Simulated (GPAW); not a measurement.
Records of electronic-structure calculations.

```
Work function of B/Au(111) at several levels
1.0
     2.88500    0.00000    0.00000
     1.44250    2.49848    0.00000
     0.00000    0.00000   22.50399
Au B
4 1
Direct
  0.00000 0.00000 0.31106
  0.33333 0.33333 0.41573
  0.66667 0.66667 0.52660
  0.00000 0.00000 0.64139
  0.33333 0.33333 0.70495
# method: GPAW, PAW setups; slab in vacuum (and 2 further levels or steps)
# program: GPAW 26.7.0
# settings of one run: mode pw, cutoff 500 eV, PBE, k mesh (13, 13), fermi-dirac smearing, smearing width 0.1 eV, nbands 200, dipole on, probe 4.8 Å
# cost: 9 runs, 44 min in all on 1 thread of Arm Neoverse V1, shared host (the runs of this entry)
# notes: The in-plane lattice was kept as typed, which isn’t the functional’s own and leaves some strain; spin-orbit coupling and temperature are left out.
# work function, upper and lower face: 5.743 and 5.196 eV
# dipole along the normal: -0.0219 e Å
```

[Logs are printed without paths, hosts, clocks, repeated set-up lines and the standing remarks that a program may print on its own settings, such as how far it seeks lower states.]

[Hosts, paths, dates, database ids (printed as entryN), source tags and the programs' standing remarks are cut or masked in the printed files.]
